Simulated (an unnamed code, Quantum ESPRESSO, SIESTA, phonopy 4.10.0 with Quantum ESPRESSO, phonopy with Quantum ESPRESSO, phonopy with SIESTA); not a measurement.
# RbSrBr3 (Pm-3m): what a setting does to phonons from forces

Aim: how the phonons of RbSrBr3 (Pm-3m) from displaced cells move with one setting, and at what cost.

Program: Quantum ESPRESSO 7.5. Level of theory: DFT PBE, scalar-relativistic, plane waves, JTH PAW pseudopotentials (first level). Results are calculated unless marked as measured.

The structure was built from a prototype and need not be the compound's stable phase.

## 1. The structure

It takes space group Pm-3m (No. 221, cubic). The conventional cell has a = 6.092 Å, b = 6.092 Å, c = 6.092 Å, α = 90.00°, β = 90.00°, γ = 90.00°. Nearest to Rb lie 12 Br at 4.31 Å. Nearest to Sr lie 6 Br at 3.05 Å. Nearest to Br lie 2 Sr at 3.05 Å and 4 Rb at 4.31 Å. Farther neighbours and most contacts between anions are not listed.

## 2. A probe with smearing

A cheap run with smearing and empty bands tells whether the crystal has a gap, which sets the smearing width and the k meshes later on.

This step: DFT PBE, scalar-relativistic, plane waves, PAW; PAW set soft_1 (unnamed code).

File input.yaml:

```yaml
crystal:
  lattice:
    - [6.0916, 0.0, 0.0]
    - [0.0, 6.0916, 0.0]
    - [0.0, 0.0, 6.0916]
  atoms:
    - { symbol: Rb, position: [0.0, 0.0, 0.0] }
    - { symbol: Sr, position: [0.5, 0.5, 0.5] }
    - { symbol: Br, position: [0.5, 0.5, 0.0] }
    - { symbol: Br, position: [0.5, 0.0, 0.5] }
    - { symbol: Br, position: [0.0, 0.5, 0.5] }
kpoints:
  mp_grid: { grid: [4, 4, 4] }
hamiltonian:
  xc: pbe
  pseudopotentials: { kind: paw, paw: { folder: soft_1 } }
scf:
  occupations: { method: gaussian, width: 0.1 }
output:
  forces: true
  stress: true
  eigenvalues: true
```

On the command line:

```sh
$ dft run input.yaml --threads 2 --pin off --max-ram 5120MiB --backend cpu --events-out ev --progress --plain --runs-dir out
```

Numbers of over 12 decimals in the logs are rounded to 6 here.

The program printed:

```text
Engine: dft, aarch64-unknown-linux-gnu
Pseudopotentials: kind: paw
Pseudopotential: Rb, paw, valence charge 9, recommended cutoff 420 eV (normal), soft_1/Rb.paw
Pseudopotential: Sr, paw, valence charge 10, recommended cutoff 420 eV (normal), soft_1/Sr.paw
Pseudopotential: Br, paw, valence charge 7, recommended cutoff 420 eV (normal), soft_1/Br.paw
Functional definition: PBE
  parameter kappa = 0.804
  parameter beta = 0.066725
  exchange = pbe_x(kappa = kappa, mu = beta*pi^2/3)
  correlation = pbe_c(beta = beta)
Crystal: 5 atoms, lattice volume = 226.045 Å³
Basis set: ecut = 420 eV, 4385 PW (Γ), exchange–correlation on 90×90×90 points (8 copies of the dense FFT grid, shifted against one another)
Bands: 25, of which v1, the nominal top of the filled ones, is band 20 counted from 1 (19 counted from 0)
Symmetry: 48 space group operations
Space group: Pm-3m (ITA 221), of the structure as read, at distance tolerance 6.1e-5 Å
[...]
Σ components = -15170.977795   (vs F -15170.977795, Δ=0.00e0)
--- Forces (eV/Å), atoms counted from 1 ---
  atom   1  Rb    -0.00000000     0.00000000    -0.00000000
  atom   2  Sr    -0.00000000     0.00000000    -0.00000000
  atom   3  Br    -0.00000000    -0.00000000     0.00000000
  atom   4  Br    -0.00000000    -0.00000000     0.00000000
  atom   5  Br     0.00000000    -0.00000000     0.00000000
  max |Σ_I F_I| component: 8.81e-30 eV/Å
--- Stress (GPa, compression-positive) ---
       -0.702556      -0.000000       0.000000
       -0.000000      -0.702556      -0.000000
        0.000000       0.000000      -0.702556
  P = ⅓ Tr σ = -0.7026 GPa (-7.026 kbar)
--- Band table (eV; the first three rows and the last of 10) ---
  k-point 0: bands = [... 16 lower, 0.3609, 0.5132, 0.5132, 0.5132, 4.5581, 5.9927, 5.9927, 5.9927]
  k-point 1: bands = [... 16 lower, 0.2658, 0.3151, 0.4690, 0.4690, 5.0997, 6.0758, 6.4379, 6.4379]
  k-point 2: bands = [... 16 lower, 0.1244, 0.2708, 0.4484, 0.4484, 6.1717, 6.1724, 6.1917, 7.0575]
  k-point 9: bands = [... 16 lower, -0.4558, 0.7585, 0.7585, 0.7585, 6.0729, 6.9897, 6.9897, 6.9897]
[key lines of the parts left out:]
SCF converged after 8 iterations
Free energy (F): -15170.977795 eV
Fermi energy:    2.660328 eV
```

Run time: 1.7 s. Hardware: 2 threads of Arm Neoverse V2, shared host; peak memory 0.43 GiB; 3.2 s of CPU time.

Worked out from the results:

| Item | Value |
| --- | --- |
| pressure | -0.7026 GPa |
| gap on the k-mesh | 3.800 eV |
| volume per atom | 45.21 Å³ |

A gap of 3.8 eV opens on this mesh, so the crystal is taken as an insulator; the start stands at -0.70 GPa.

## 3. The level's own cell, Quantum ESPRESSO PBE

A level has its own equilibrium cell, which is sought here; levels that aren't relaxed below take the first one's cell. Plane waves with JTH PAW potentials: the basis doesn't move with the atoms and converges with the cutoff.

This step: DFT PBE, scalar-relativistic, plane waves, JTH PAW pseudopotentials (Quantum ESPRESSO 7.5).

File relax.py:

```python
import os
import numpy as np
from ase.io import read, write
from ase.calculators.espresso import Espresso, EspressoProfile
from ase.constraints import FixSymmetry
from ase.optimize import BFGS
from ase.filters import FrechetCellFilter

def calculator(label):
    return Espresso(profile=EspressoProfile(command='mpirun -n 2 pw.x -nk 2', pseudo_dir=os.path.abspath('pseudo')), directory=label,
                    pseudopotentials={'Rb': 'Rb.upf', 'Sr': 'Sr.upf', 'Br': 'Br.upf'}, kpts=(4, 4, 4),
                    input_data=dict(ecutwfc=54.0, ecutrho=270.0, occupations='smearing', smearing='gaussian', degauss=0.002, conv_thr=1e-10,
                                    mixing_beta=0.7, electron_maxstep=200, tprnfor=True, tstress=True))

atoms = read('POSCAR')
atoms.set_constraint(FixSymmetry(atoms, symprec=1e-3))
atoms.calc = calculator('relax')
opt = BFGS(FrechetCellFilter(atoms), trajectory='relax.traj')
if not opt.run(fmax=0.002, steps=80):
    raise RuntimeError('relaxation not converged')
print('cell', atoms.cell.cellpar().round(4), 'volume per atom', round(atoms.get_volume() / len(atoms), 4))
```

File POSCAR:

```
Rb Sr Br
 1.0000000000000000
     6.0915999999999997    0.0000000000000000    0.0000000000000000
     0.0000000000000000    6.0915999999999997    0.0000000000000000
     0.0000000000000000    0.0000000000000000    6.0915999999999997
 Rb  Sr  Br 
   1   1   3
Direct
  0.0000000000000000  0.0000000000000000  0.0000000000000000
  0.5000000000000000  0.5000000000000000  0.5000000000000000
  0.5000000000000000  0.5000000000000000  0.0000000000000000
  0.5000000000000000  0.0000000000000000  0.5000000000000000
  0.0000000000000000  0.5000000000000000  0.5000000000000000
```

On the command line:

```sh
$ python relax.py
```

The program printed:

```text
[clock times left out]
Step          Energy          fmax
BFGS:    0   -15156.898555        0.188367
BFGS:    1   -15156.900034        0.181682
BFGS:    2   -15156.920238        0.003133
BFGS:    3   -15156.920245        0.000318
cell [ 6.0014  6.0014  6.0014 90.     90.     90.    ] volume per atom 43.2306
```

Relaxation path:

```
step  energy less that of the first step (eV)  volume (Å³)
   1                                   0.0000       226.04
   2                                  -0.0015       225.68
   3                                  -0.0217       215.99
   4                                  -0.0217       216.15
```

| conventional cell, symmetrised | before | after | change |
| --- | --- | --- | --- |
| a (Å) | 6.092 | 6.001 | -1.5 % |
| b (Å) | 6.092 | 6.001 | -1.5 % |
| c (Å) | 6.092 | 6.001 | -1.5 % |
| volume (Å³/atom) | 45.21 | 43.23 | -4.4 % |

Final coordinates:

```
Rb Sr Br
1.0
     6.00142    0.00000    0.00000
     0.00000    6.00142    0.00000
     0.00000    0.00000    6.00142
Rb Sr Br
1 1 3
Direct
  0.00000 0.00000 0.00000
  0.50000 0.50000 0.50000
  0.50000 0.50000 0.00000
  0.50000 0.00000 0.50000
  0.00000 0.50000 0.50000
```

Worked out from the results:

- volume per atom: 43.23 Å³

The cutoff is raised for this step, since the stress converges more slowly than the forces and a low one would shrink the cell.

## 4. Forces on displaced atoms, Quantum ESPRESSO PBE (own cell)

At the zone centre all cells move alike, so single atoms of the unit cell are moved, by 0.02 Å along the few directions that symmetry leaves unlike. A plane-wave run of another program serves as the yardstick of the series.

File forces.py:

```python
import os
import numpy as np
from ase.io import read, write
from ase.calculators.espresso import Espresso, EspressoProfile
from glob import glob

def calculator(label):
    return Espresso(profile=EspressoProfile(command='mpirun -n 2 pw.x -nk 2', pseudo_dir=os.path.abspath('pseudo')), directory=label,
                    pseudopotentials={'Rb': 'Rb.upf', 'Sr': 'Sr.upf', 'Br': 'Br.upf'}, kpts=(4, 4, 4),
                    input_data=dict(ecutwfc=40.0, ecutrho=200.0, occupations='smearing', smearing='gaussian', degauss=0.002, conv_thr=1e-10,
                                    mixing_beta=0.7, electron_maxstep=200, tprnfor=True, tstress=False))

forces = []
for name in sorted(glob('POSCAR-*')):
    atoms = read(name, format='vasp')
    atoms.calc = calculator(name.replace('POSCAR', 'disp'))
    forces.append(atoms.get_forces())
    print(name, 'energy', round(atoms.get_potential_energy(), 6), 'eV  largest force', round(float(abs(forces[-1]).max()), 5), 'eV/A', flush=True)
np.save('forces.npy', np.array(forces))
```

File POSCAR:

```
Rb Sr Br
 1.0000000000000000
     6.0014186000000027    0.0000000000000000    0.0000000000000000
     0.0000000000000000    6.0014186000000027    0.0000000000000000
     0.0000000000000000    0.0000000000000000    6.0014186000000027
 Rb  Sr  Br 
   1   1   3
Direct
  0.0000000000000000  0.0000000000000000  0.0000000000000000
  0.5000000000000000  0.5000000000000000  0.5000000000000000
  0.5000000000000000  0.5000000000000000  0.0000000000000000
  0.5000000000000000  0.0000000000000000  0.5000000000000000
  0.0000000000000000  0.5000000000000000  0.5000000000000000
```

File displace.py:

```python
import phonopy
from phonopy.interface.calculator import read_crystal_structure, write_supercells_with_displacements

cell, info = read_crystal_structure('POSCAR', interface_mode='vasp')
ph = phonopy.Phonopy(cell, supercell_matrix=[1, 1, 1], primitive_matrix='P')
ph.generate_displacements(distance=0.02)
write_supercells_with_displacements('vasp', ph.supercell, ph.supercells_with_displacements)
ph.save('phonopy_disp.yaml')
print(len(ph.supercells_with_displacements), 'displaced supercells of', len(ph.supercell), 'atoms')
```

On the command line:

```sh
$ python displace.py
$ python forces.py
```

The program printed:

```text
POSCAR-001 energy -15156.9291 eV  largest force 0.00404 eV/A
POSCAR-002 energy -15156.92832 eV  largest force 0.07443 eV/A
POSCAR-003 energy -15156.928611 eV  largest force 0.06464 eV/A
```

The largest force components lie between 0.0040 and 0.074 eV/Å; forces this small want a tight SCF. The forces are taken at 40 Ry, well under the cutoff of the relaxation, so they carry a larger basis error.

## 5. Force constants by phonopy, Quantum ESPRESSO PBE (own cell)

Forces over shifts give the constants, symmetry fills in the rest, and the drift of the forces is removed so that the acoustic modes vanish at Γ.

File phonons.py:

```python
import numpy as np
import phonopy

ph = phonopy.load('phonopy_disp.yaml', produce_fc=False, is_nac=False)
f = np.load('forces.npy')
ph.forces = f - f.mean(axis=1, keepdims=True)
ph.produce_force_constants()
ph.symmetrize_force_constants()
ph.run_qpoints([[0, 0, 0]])
print('THz', np.round(ph.qpoints.frequencies[0], 3))
ph.set_irreps([0, 0, 0], degeneracy_tolerance=0.05)
ph.show_irreps()
```

On the command line:

```sh
$ python phonons.py
```

The program printed:

```text
THz [-0.983 -0.983 -0.983 -0.78  -0.78  -0.78  -0.    -0.     0.     1.625
  1.625  1.625  4.778  4.778  4.778]

-------------------------------
  Irreducible representations
-------------------------------
q-point: [0. 0. 0.]
Point group: m-3m
Point group at q-point: m-3m

Original rotation matrices:

     1         2         3         4         5         6
 --------  --------  --------  --------  --------  --------
  1  0  0  -1  0  0   0 -1  0   0  1  0  -1  0  0   1  0  0
  0  1  0   0 -1  0   1  0  0  -1  0  0   0 -1  0   0  1  0
  0  0  1   0  0 -1   0  0  1   0  0 -1   0  0  1   0  0 -1

     7         8         9        10        11        12
 --------  --------  --------  --------  --------  --------
  0  1  0   0 -1  0   1  0  0  -1  0  0   0 -1  0   0  1  0
 -1  0  0   1  0  0   0 -1  0   0  1  0  -1  0  0   1  0  0
  0  0  1   0  0 -1   0  0 -1   0  0  1   0  0 -1   0  0  1

    13        14        15        16        17        18
 --------  --------  --------  --------  --------  --------
 -1  0  0   1  0  0   0  1  0   0 -1  0   0  0  1   0  0 -1
  0  1  0   0 -1  0   1  0  0  -1  0  0   1  0  0  -1  0  0
  0  0 -1   0  0  1   0  0 -1   0  0  1   0  1  0   0 -1  0

    19        20        21        22        23        24
 --------  --------  --------  --------  --------  --------
  0  0  1   0  0 -1   0  0  1   0  0 -1   0  0  1   0  0 -1
  0 -1  0   0  1  0  -1  0  0   1  0  0   0  1  0   0 -1  0
  1  0  0  -1  0  0   0 -1  0   0  1  0  -1  0  0   1  0  0

    25        26        27        28        29        30
 --------  --------  --------  --------  --------  --------
  0  0 -1   0  0  1   0  0 -1   0  0  1   0  0 -1   0  0  1
  1  0  0  -1  0  0   0 -1  0   0  1  0  -1  0  0   1  0  0
  0 -1  0   0  1  0  -1  0  0   1  0  0   0  1  0   0 -1  0

    31        32        33        34        35        36
 --------  --------  --------  --------  --------  --------
  0  0 -1   0  0  1   0  1  0   0 -1  0   1  0  0  -1  0  0
[...]
37        38        39        40        41        42
 --------  --------  --------  --------  --------  --------
[...]
43        44        45        46        47        48
 --------  --------  --------  --------  --------  --------
[...]
Transformation matrix:

 1.000  0.000  0.000
 0.000  1.000  0.000
 0.000  0.000  1.000

Rotation matrices after transformation matrix:

     E         i        C4        S4       C4^2       sgh
 --------  --------  --------  --------  --------  --------
[...]
C4        S4       C4^2       sgh       C2        sgd
 --------  --------  --------  --------  --------  --------
[...]
C4^2       sgh       C2        sgd       C3        S6
 --------  --------  --------  --------  --------  --------
[...]
C2        sgd       C3        S6        C4        S4
 --------  --------  --------  --------  --------  --------
[...]
C3        S6        C2        sgd       C3        S6
 --------  --------  --------  --------  --------  --------
[...]
C4        S4        C3        S6        C4        S4
 --------  --------  --------  --------  --------  --------
[...]
0  1  0   0 -1  0   0  0  1   0  0 -1   0  0  1   0  0 -1
  1  0  0  -1  0  0   1  0  0  -1  0  0   0 -1  0   0  1  0

    C3        S6        C2        sgd       C3        S6
 --------  --------  --------  --------  --------  --------
  0 -1  0   0  1  0  -1  0  0   1  0  0   0 -1  0   0  1  0
  0  0  1   0  0 -1   0  0  1   0  0 -1   0  0 -1   0  0  1
 -1  0  0   1  0  0   0  1  0   0 -1  0   1  0  0  -1  0  0

    C2        sgd       C3        S6        C4        S4
 --------  --------  --------  --------  --------  --------
 -1  0  0   1  0  0   0  1  0   0 -1  0   1  0  0  -1  0  0
  0  0 -1   0  0  1   0  0 -1   0  0  1   0  0 -1   0  0  1
  0 -1  0   0  1  0  -1  0  0   1  0  0   0  1  0   0 -1  0

Character table:

  1 (  -0.983): T1u
    ( 3,   0.0) ( 3, 180.0) ( 1,   0.0) ( 1, 180.0) ( 1, 180.0) ( 1,   0.0)
    ( 1,   0.0) ( 1, 180.0) ( 1, 180.0) ( 1,   0.0) ( 1, 180.0) ( 1,   0.0)
    ( 1, 180.0) ( 1,   0.0) ( 1, 180.0) ( 1,   0.0) ( 0,   0.0) ( 0,   0.0)
    ( 1, 180.0) ( 1,   0.0) ( 0,   0.0) ( 0,   0.0) ( 1,   0.0) ( 1, 180.0)
    ( 0,   0.0) ( 0,   0.0) ( 1, 180.0) ( 1,   0.0) ( 0,   0.0) ( 0,   0.0)
    ( 1,   0.0) ( 1, 180.0) ( 0,   0.0) ( 0,   0.0) ( 1,   0.0) ( 1, 180.0)
    ( 0,   0.0) ( 0,   0.0) ( 1, 180.0) ( 1,   0.0) ( 0,   0.0) ( 0,   0.0)
    ( 1, 180.0) ( 1,   0.0) ( 0,   0.0) ( 0,   0.0) ( 1,   0.0) ( 1, 180.0)

  4 (  -0.780): T2u
    ( 3,   0.0) ( 3, 180.0) ( 1, 180.0) ( 1,   0.0) ( 1, 180.0) ( 1,   0.0)
    ( 1, 180.0) ( 1,   0.0) ( 1, 180.0) ( 1,   0.0) ( 1,   0.0) ( 1, 180.0)
    ( 1, 180.0) ( 1,   0.0) ( 1,   0.0) ( 1, 180.0) ( 0,   0.0) ( 0,   0.0)
    ( 1,   0.0) ( 1, 180.0) ( 0,   0.0) ( 0,   0.0) ( 1, 180.0) ( 1,   0.0)
    ( 0,   0.0) ( 0,   0.0) ( 1,   0.0) ( 1, 180.0) ( 0,   0.0) ( 0,   0.0)
    ( 1, 180.0) ( 1,   0.0) ( 0,   0.0) ( 0,   0.0) ( 1, 180.0) ( 1,   0.0)
    ( 0,   0.0) ( 0,   0.0) ( 1,   0.0) ( 1, 180.0) ( 0,   0.0) ( 0,   0.0)
    ( 1,   0.0) ( 1, 180.0) ( 0,   0.0) ( 0,   0.0) ( 1, 180.0) ( 1,   0.0)

  7 (  -0.000): T1u
[...]
10 (   1.625): T1u
[...]
13 (   4.778): T1u
    ( 3,   0.0) ( 3, 180.0) ( 1,   0.0) ( 1, 180.0) ( 1, 180.0) ( 1,   0.0)
    ( 1,   0.0) ( 1, 180.0) ( 1, 180.0) ( 1,   0.0) ( 1, 180.0) ( 1,   0.0)
    ( 1, 180.0) ( 1,   0.0) ( 1, 180.0) ( 1,   0.0) ( 0,   0.0) ( 0,   0.0)
    ( 1, 180.0) ( 1,   0.0) ( 0,   0.0) ( 0,   0.0) ( 1,   0.0) ( 1, 180.0)
    ( 0,   0.0) ( 0,   0.0) ( 1, 180.0) ( 1,   0.0) ( 0,   0.0) ( 0,   0.0)
    ( 1,   0.0) ( 1, 180.0) ( 0,   0.0) ( 0,   0.0) ( 1,   0.0) ( 1, 180.0)
    ( 0,   0.0) ( 0,   0.0) ( 1, 180.0) ( 1,   0.0) ( 0,   0.0) ( 0,   0.0)
    ( 1, 180.0) ( 1,   0.0) ( 0,   0.0) ( 0,   0.0) ( 1,   0.0) ( 1, 180.0)
```

Worked out from the results:

```yaml
highest_optical_zone_centre_mode_no_lo_to_term: 159.4 cm⁻¹
lowest_optical_zone_centre_mode: -32.79 cm⁻¹
```

No LO-TO term; unit eigenvectors of the mass-weighted matrix. Modes at Γ, with each element's share of the kinetic energy (negative means imaginary):

```csv
mode,frequency (cm⁻¹),symmetry,Rb %,Sr %,Br %
1,-32.8,T1u,70,0,30
2,-32.8,T1u,70,0,30
3,-32.8,T1u,70,0,30
4,-26.0,T2u,0,0,100
5,-26.0,T2u,0,0,100
6,-26.0,T2u,0,0,100
7,0.0,T1u,21,21,58
8,0.0,T1u,21,21,58
9,0.0,T1u,21,21,58
10,54.2,T1u,9,38,53
11,54.2,T1u,9,38,53
12,54.2,T1u,9,38,53
13,159.4,T1u,0,41,59
14,159.4,T1u,0,41,59
15,159.4,T1u,0,41,59
```

Displacements in mode 3 (-32.8 cm⁻¹), the largest set to 1:
```
Rb1  0.00  1.00  0.71
Sr2  0.00 -0.03 -0.02
Br3  0.00 -0.47 -0.06
Br4  0.00 -0.09 -0.33
Br5  0.00 -0.47 -0.33
```

Displacements in mode 5 (-26.0 cm⁻¹), the largest set to 1:
```
Rb1  0.00  0.00  0.00
Sr2  0.00  0.00  0.00
Br3  0.07 -0.03  0.00
Br4 -0.07  0.00  1.00
Br5  0.00  0.03 -1.00
```

The lowest optical mode at Γ is imaginary, 33i cm⁻¹.

## 6. Forces on displaced atoms, shift 0.02 Å

A small shift can drown in the noise of the forces and a large one picks up anharmonic terms, so the shift is scanned. Strictly confined atomic orbitals (SZ) keep the basis small; forces then carry an error of the basis and a ripple from the real-space grid.

This step: DFT PBE, numerical atomic orbitals (SZ), PseudoDojo norm-conserving pseudopotentials converted to PSML (SIESTA 5.4.2).

File forces.py:

```python
import os
import numpy as np
from ase.io import read, write
from ase.units import Rydberg
from ase.calculators.siesta import Siesta
from ase.calculators.siesta.parameters import Species
from glob import glob

def calculator(label):
    return Siesta(label='siesta', directory=label, command='mpirun -n 2 siesta < PREFIX.fdf > PREFIX.out', xc='PBE', basis_set='SZ',
                  energy_shift=0.005 * Rydberg, mesh_cutoff=800 * Rydberg, spin='non-polarized', pseudo_path=os.path.abspath('pseudo'), symlink_pseudos=True,
                  species=[Species(symbol=e, basis_set='SZ', pseudopotential=e + '.psml') for e in ['Rb', 'Sr', 'Br']],
                  fdf_arguments={'kgrid.MonkhorstPack': ['4 0 0 0.0', '0 4 0 0.0', '0 0 4 0.0'], 'SCF.DM.Tolerance': 1e-6, 'MaxSCFIterations': 200, 'SCF.MustConverge': True,
                                 'ElectronicTemperature': '0.01 eV', 'SCF.Mixer.Weight': 0.2, 'SCF.Mixer.History': 8, 'Diag.ParallelOverK': True,
                                 'Grid.CellSampling': ['0.5 0.5 0.0', '0.5 0.0 0.5', '0.0 0.5 0.5']})

forces = []
for name in sorted(glob('POSCAR-*')):
    atoms = read(name, format='vasp')
    atoms.calc = calculator(name.replace('POSCAR', 'disp'))
    forces.append(atoms.get_forces())
    print(name, 'energy', round(atoms.get_potential_energy(), 6), 'eV  largest force', round(float(abs(forces[-1]).max()), 5), 'eV/A', flush=True)
np.save('forces.npy', np.array(forces))
```

POSCAR is that of step 4.

displace.py is that of step 4.

On the command line:

```sh
$ python displace.py
$ python forces.py
```

The program printed:

```text
POSCAR-001 energy -2955.866162 eV  largest force 0.00842 eV/A
POSCAR-002 energy -2955.864537 eV  largest force 0.16236 eV/A
POSCAR-003 energy -2955.865285 eV  largest force 0.12006 eV/A
```

The largest force components lie between 0.0084 and 0.16 eV/Å.

(Continued in part 2 of 3.)

[Host names and launcher messages were left out of these logs when they were recorded.]

[Logs are printed without paths, hosts, clocks, repeated set-up lines and the standing remarks that a program may print on its own settings, such as how far it seeks lower states.]

[Hosts, paths, dates, database ids (printed as entryN), source tags and the programs' standing remarks are cut or masked in the printed files.]
